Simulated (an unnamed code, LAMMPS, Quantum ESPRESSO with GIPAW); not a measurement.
# 29Si and 17O NMR of a model of amorphous hafnium silicate, part 2 of 3

LAMMPS, the unnamed code and Quantum ESPRESSO with GIPAW; PBE.

So far: Making the glass; Relaxation by DFT.

### 3. Field gradients

Quadrupolar couplings follow from the ground-state density, with its shape near the nuclei restored by PAW, so they come from a single point.

This step: DFT, PBE, plane waves, PAW, scalar-relativistic, field gradients; PAW set soft_1, on the relaxed atoms.

The input, input.yaml:

```yaml
crystal:
  lattice:
    - [8.23825454, -0.03740494, 0.09446299]
    - [-0.03740494, 7.68935766, -0.14663758]
    - [0.09446299, -0.14663758, 8.02456133]
  atoms:
    - { symbol: Hf, position: [0.29382641, 0.68937445, 0.74189702] }
    - { symbol: Hf, position: [0.85363716, 0.26751185, 0.18935526] }
[... 31 atom lines left out ...]
    - { symbol: O, position: [0.89096327, 0.0844911, 0.94969631] }
    - { symbol: O, position: [0.11323364, 0.86748839, 0.81175483] }
    - { symbol: O, position: [0.07979582, 0.32285438, 0.1065283] }
    - { symbol: O, position: [0.3739329, 0.45113479, 0.20172674] }
    - { symbol: O, position: [0.21989908, 0.58721622, 0.95498027] }
    - { symbol: O, position: [0.51831199, 0.62532338, 0.83691807] }
  symmetry: { detect: false }
kpoints:
  mp_grid: { grid: [2, 2, 2] }
scf:
  occupations: { method: fixed }
hamiltonian:
  xc: pbe
  pseudopotentials: { kind: paw, frozen_core: stored, paw: { folder: soft_1 } }
output:
  forces: true
  stress: true
  efg: { quadrupole_moments_barn: { Hf: 3.365, O: -0.02558 } }
  write_density: true
  write_potential: true
  elf: true
  volumetric_format: npy
```

On the command line:

```sh
$ dft run input.yaml --threads 4 --pin off --max-ram 16384MiB --backend cpu --events-out ev --progress --plain --runs-dir out
```

Log:

```text
[... set-up, SCF cycles and energies left out ...]
--- PAW observables at the nuclei: V_zz in 10²¹ V/m², potentials from the cell's mean, atoms counted from 1 ---
  atom   1  Hf V_zz =   +28.851889   η = 0.9439   by run symmetry: not_imposed   C_q = +2347.5437 MHz
            electrostatic potential = -14174.771036 V   contact ρ = none
  atom   2  Hf V_zz =   -41.735576   η = 0.6981   by run symmetry: not_imposed   C_q = -3395.8293 MHz
            electrostatic potential = -14173.945465 V   contact ρ = none
  atom   3  Si V_zz =    +2.588003   η = 0.3796   by run symmetry: not_imposed
            electrostatic potential = -1355.285961 V   contact ρ = none
  atom   4  Si V_zz =    +3.128738   η = 0.9155   by run symmetry: not_imposed
            electrostatic potential = -1355.647496 V   contact ρ = none
  atom   5  Si V_zz =    +1.203745   η = 0.3217   by run symmetry: not_imposed
            electrostatic potential = -1355.808775 V   contact ρ = none
  atom   6  Si V_zz =    -2.707365   η = 0.3561   by run symmetry: not_imposed
            electrostatic potential = -1355.007682 V   contact ρ = none
  atom   7  Si V_zz =    -2.720991   η = 0.8324   by run symmetry: not_imposed
            electrostatic potential = -1356.305005 V   contact ρ = none
  atom   8  Si V_zz =    -4.055413   η = 0.5804   by run symmetry: not_imposed
            electrostatic potential = -1355.555945 V   contact ρ = none
  atom   9  Si V_zz =    -4.063954   η = 0.7482   by run symmetry: not_imposed
            electrostatic potential = -1355.668193 V   contact ρ = none
  atom  10  Si V_zz =    +1.982195   η = 0.5836   by run symmetry: not_imposed
            electrostatic potential = -1355.142501 V   contact ρ = none
  atom  11  Si V_zz =    -2.802581   η = 0.8668   by run symmetry: not_imposed
            electrostatic potential = -1355.845847 V   contact ρ = none
  atom  12  Si V_zz =    +1.358131   η = 0.9172   by run symmetry: not_imposed
            electrostatic potential = -1355.448916 V   contact ρ = none
  atom  13  Si V_zz =    +3.737148   η = 0.9470   by run symmetry: not_imposed
            electrostatic potential = -1355.807246 V   contact ρ = none
  atom  14  O  V_zz =    +8.937104   η = 0.5752   by run symmetry: not_imposed   C_q = -5.5278 MHz
            electrostatic potential = -620.167499 V   contact ρ = none
  atom  15  O  V_zz =    +7.891819   η = 0.0907   by run symmetry: not_imposed   C_q = -4.8813 MHz
            electrostatic potential = -621.562872 V   contact ρ = none
  atom  16  O  V_zz =    -8.194992   η = 0.4669   by run symmetry: not_imposed   C_q = +5.0688 MHz
            electrostatic potential = -619.396246 V   contact ρ = none
  atom  17  O  V_zz =   +10.484177   η = 0.2197   by run symmetry: not_imposed   C_q = -6.4847 MHz
            electrostatic potential = -620.457668 V   contact ρ = none
  atom  18  O  V_zz =    +9.416839   η = 0.4190   by run symmetry: not_imposed   C_q = -5.8245 MHz
            electrostatic potential = -620.227401 V   contact ρ = none
  atom  19  O  V_zz =   +10.157539   η = 0.1573   by run symmetry: not_imposed   C_q = -6.2827 MHz
            electrostatic potential = -620.290398 V   contact ρ = none
  atom  20  O  V_zz =    +9.852133   η = 0.3159   by run symmetry: not_imposed   C_q = -6.0938 MHz
            electrostatic potential = -619.841533 V   contact ρ = none
  atom  21  O  V_zz =   +10.969451   η = 0.1982   by run symmetry: not_imposed   C_q = -6.7848 MHz
            electrostatic potential = -620.516940 V   contact ρ = none
  atom  22  O  V_zz =    +9.790199   η = 0.8662   by run symmetry: not_imposed   C_q = -6.0554 MHz
            electrostatic potential = -619.456920 V   contact ρ = none
  atom  23  O  V_zz =    +7.165689   η = 0.3347   by run symmetry: not_imposed   C_q = -4.4321 MHz
            electrostatic potential = -621.276462 V   contact ρ = none
  atom  24  O  V_zz =    +9.947277   η = 0.0889   by run symmetry: not_imposed   C_q = -6.1526 MHz
            electrostatic potential = -620.194487 V   contact ρ = none
  atom  25  O  V_zz =   +10.384836   η = 0.1108   by run symmetry: not_imposed   C_q = -6.4232 MHz
[...]
atom  26  O  V_zz =    -9.161006   η = 0.9879   by run symmetry: not_imposed   C_q = +5.6663 MHz
[...]
atom  27  O  V_zz =   +11.130287   η = 0.1607   by run symmetry: not_imposed   C_q = -6.8843 MHz
[...]
atom  28  O  V_zz =    +7.754305   η = 0.3628   by run symmetry: not_imposed   C_q = -4.7962 MHz
[...]
atom  29  O  V_zz =   +10.677557   η = 0.1760   by run symmetry: not_imposed   C_q = -6.6043 MHz
[...]
atom  30  O  V_zz =   +10.948135   η = 0.0251   by run symmetry: not_imposed   C_q = -6.7717 MHz
[...]
atom  31  O  V_zz =   +10.222316   η = 0.1474   by run symmetry: not_imposed   C_q = -6.3227 MHz
[...]
atom  32  O  V_zz =    +6.031453   η = 0.5152   by run symmetry: not_imposed   C_q = -3.7306 MHz
            electrostatic potential = -620.794906 V   contact ρ = none
  atom  33  O  V_zz =    -7.595909   η = 0.8383   by run symmetry: not_imposed   C_q = +4.6982 MHz
            electrostatic potential = -619.270308 V   contact ρ = none
  atom  34  O  V_zz =   -10.419972   η = 0.9363   by run symmetry: not_imposed   C_q = +6.4450 MHz
            electrostatic potential = -619.505526 V   contact ρ = none
  atom  35  O  V_zz =    +7.304738   η = 0.0659   by run symmetry: not_imposed   C_q = -4.5181 MHz
            electrostatic potential = -621.523693 V   contact ρ = none
  atom  36  O  V_zz =    +7.648445   η = 0.3124   by run symmetry: not_imposed   C_q = -4.7307 MHz
            electrostatic potential = -621.254632 V   contact ρ = none
  atom  37  O  V_zz =   +11.051331   η = 0.0935   by run symmetry: not_imposed   C_q = -6.8355 MHz
            electrostatic potential = -620.576933 V   contact ρ = none
  atom  38  O  V_zz =    +6.269452   η = 0.5318   by run symmetry: not_imposed   C_q = -3.8778 MHz
            electrostatic potential = -621.968143 V   contact ρ = none
  atom  39  O  V_zz =    +8.086648   η = 0.3782   by run symmetry: not_imposed   C_q = -5.0018 MHz
            electrostatic potential = -621.483091 V   contact ρ = none
--- Band table (eV; the first three rows and the last of 8) ---
[...]
```

Elapsed: 20 s, on 4 threads of Arm Neoverse V2, shared host; peak memory 2 GiB.

The largest coupling is 3395.8 MHz, on Hf2 (Hf[7]).

### 4. The SCF step for GIPAW

The magnetic response is built on the occupied wave functions of its own program, converged tightly since errors pass straight into the currents. One k-point at (¼, ¼, ¼) stands for the zone, which converges faster than Γ at the same cost.

A patched development version of Quantum ESPRESSO. The PAW files were made with ld1.x from the pslibrary 1.0.0 recipes, with GIPAW reconstruction switched on.

The input, scf.in:

```
&control
  calculation = 'scf'
  prefix = 'x'
  outdir = './tmp/'
  pseudo_dir = './'
/
&system
  ibrav = 0
  nat = 39
  ntyp = 3
  ecutwfc = 50
  ecutrho = 330
  nbnd = 112
  nosym = .true.
/
&electrons
  conv_thr = 1.0d-09
  mixing_beta = 0.7
  electron_maxstep = 100
/
ATOMIC_SPECIES
  Hf 178.490 Hf.pbe-spn-kjpaw_psl.1.0.0-gipaw.UPF
  Si 28.085 Si.pbe-n-kjpaw_psl.1.0.0-gipaw.UPF
  O 15.999 O.pbe-n-kjpaw_psl.1.0.0-gipaw.UPF
CELL_PARAMETERS angstrom
  8.23825454 -0.03740494 0.09446299
  -0.03740494 7.68935766 -0.14663758
  0.09446299 -0.14663758 8.02456133
ATOMIC_POSITIONS crystal
  Hf 0.29382641 0.68937445 0.74189702
  Hf 0.85363716 0.26751185 0.18935526
  Si 0.80187314 0.57230944 0.45262800
  Si 0.05939875 0.35589100 0.56156850
  Si 0.98560500 0.89911718 0.33346391
  Si 0.80288613 0.21504854 0.81939704
  Si 0.25107390 0.40883693 0.04412653
  Si 0.70673464 0.58984204 0.83871062
  Si 0.97084308 0.87807390 0.94825856
  Si 0.43945285 0.10437469 0.83263696
  Si 0.51148669 0.96764864 0.16768452
  Si 0.28068457 0.03971538 0.48309647
  Si 0.48044122 0.59205888 0.31115490
  O 0.14344961 0.88771908 0.45245225
  O 0.41781773 0.64370175 0.49661834
  O 0.66785691 0.48718672 0.32138370
  O 0.39388206 0.04242950 0.31894731
  O 0.43135974 0.96241323 0.97888766
  O 0.02817877 0.84963051 0.13908043
  O 0.84871662 0.76801551 0.40959900
  O 0.53998455 0.76267035 0.20514820
  O 0.36924521 -0.00248811 0.66190757
  O 0.12607510 0.52988017 0.64588073
  O 0.20791554 0.23385603 0.50067130
  O 0.76364338 0.54772153 0.64505166
  O 0.76964156 0.40154406 0.93178464
  O 0.34194271 0.27458263 0.90023185
  O 0.65499468 0.11171494 0.16228747
  O 0.93104331 0.23886624 0.66907426
  O 0.81497883 0.74797765 0.91760141
  O 0.62571330 0.14517482 0.76430472
  O 0.91994100 0.09520585 0.34435800
  O 0.94764314 0.42935637 0.40246269
  O 0.89096327 0.08449110 0.94969631
  O 0.11323364 0.86748839 0.81175483
  O 0.07979582 0.32285438 0.10652830
  O 0.37393290 0.45113479 0.20172674
  O 0.21989908 0.58721622 0.95498027
  O 0.51831199 0.62532338 0.83691807
K_POINTS crystal
  1
  0.25 0.25 0.25 1
```

On the command line:

```sh
$ mpirun -np 4 pw.x -in scf.in > scf.out
```

Log:

```text
bravais-lattice index     =            0
     lattice parameter (alat)  =      15.5692  a.u.
     unit-cell volume          =    3428.6602 (a.u.)^3
     number of atoms/cell      =           39
     number of atomic types    =            3
     number of electrons       =       224.00
     number of Kohn-Sham states=          112
     kinetic-energy cutoff     =      50.0000  Ry
     charge density cutoff     =     330.0000  Ry
     scf convergence threshold =      1.0E-09
     mixing beta               =       0.7000
     number of iterations used =            8  plain     mixing
     Exchange-correlation= SLA-PW-PBX-PBC
                           (   1   4   3   4   0   0   0)
[...]
Hf               12.00   178.49000     Hf( 1.00)
     Si                4.00    28.08500     Si( 1.00)
     O                 6.00    15.99900     O ( 1.00)

     No symmetry found
[...]
number of k points=     1
[...]
Dense  grid:   346935 G-vectors     FFT dimensions: (  96,  90,  90)

     Smooth grid:   163809 G-vectors     FFT dimensions: (  72,  72,  72)

     Check: negative core charge=   -0.000003

     Initial potential from superposition of free atoms

     starting charge     223.9899, renormalised to     224.0000
     Starting wfcs are  168 randomized atomic wfcs

     Self-consistent Calculation

     iteration #  1     ecut=    50.00 Ry     beta= 0.70
     Davidson diagonalization with overlap
     ethr =  1.00E-02,  avg # of iterations =  2.0

     total energy              =   -2984.90796747 Ry
     estimated scf accuracy    <      13.43394153 Ry

     iteration #  2     ecut=    50.00 Ry     beta= 0.70
     Davidson diagonalization with overlap
     ethr =  6.00E-03,  avg # of iterations =  8.0

     total energy              =   -2992.75226090 Ry
     estimated scf accuracy    <       5.69112826 Ry

     iteration #  3     ecut=    50.00 Ry     beta= 0.70
     Davidson diagonalization with overlap
     ethr =  2.54E-03,  avg # of iterations =  2.0

     total energy              =   -2992.58409688 Ry
     estimated scf accuracy    <       1.54403037 Ry

     iteration #  4     ecut=    50.00 Ry     beta= 0.70
     Davidson diagonalization with overlap
     ethr =  6.89E-04,  avg # of iterations =  6.0

     total energy              =   -2993.72813219 Ry
     estimated scf accuracy    <       0.32773440 Ry

     iteration #  5     ecut=    50.00 Ry     beta= 0.70
     Davidson diagonalization with overlap
     ethr =  1.46E-04,  avg # of iterations =  6.0

     total energy              =   -2993.90214122 Ry
     estimated scf accuracy    <       0.04956205 Ry

     iteration #  6     ecut=    50.00 Ry     beta= 0.70
     Davidson diagonalization with overlap
     ethr =  2.21E-05,  avg # of iterations = 10.0

     total energy              =   -2993.89574442 Ry
     estimated scf accuracy    <       0.15340344 Ry

[...]
total energy              =   -2993.91468238 Ry
[...]
iteration # 25     ecut=    50.00 Ry     beta= 0.70
     Davidson diagonalization with overlap
     ethr =  5.96E-12,  avg # of iterations =  6.0

     total energy              =   -2993.91468239 Ry
     estimated scf accuracy    <       0.00000001 Ry

     iteration # 26     ecut=    50.00 Ry     beta= 0.70
     Davidson diagonalization with overlap
     ethr =  4.75E-12,  avg # of iterations =  2.0

     total energy              =   -2993.91468238 Ry
     estimated scf accuracy    <          6.3E-09 Ry

     iteration # 27     ecut=    50.00 Ry     beta= 0.70
     Davidson diagonalization with overlap
     ethr =  2.81E-12,  avg # of iterations =  3.0

     End of self-consistent calculation
     [one-electron energies left out]

!    total energy              =   -2993.91468238 Ry
     total all-electron energy =    -70612.262097 Ry
     estimated scf accuracy    <          8.4E-10 Ry

     The total energy is the sum of the following terms:
     one-electron contribution =    -555.60100048 Ry
     hartree contribution      =     401.71652603 Ry
     xc contribution           =    -348.95457245 Ry
     ewald contribution        =    -702.50721955 Ry
     one-center paw contrib.   =   -1788.56841594 Ry

     convergence has been achieved in  27 iterations
[...]
JOB DONE.
```

[end of part 2 of 3]

[Banner, clock, file and message-heading lines were taken out of the pw.x and gipaw.x logs.]

[Logs are printed without paths, hosts, clocks, repeated set-up lines and the standing remarks that a program may print on its own settings, such as how far it seeks lower states.]

[Hosts, paths, dates, database ids (printed as entryN), source tags and the programs' standing remarks are cut or masked in the printed files.]

[Where a shifted k mesh is named, it is that of the shielding runs; field gradients and relaxations by the unnamed code can have run on the unshifted mesh.]

[This study's Quantum ESPRESSO runs used a patched development version (8.0dev).]
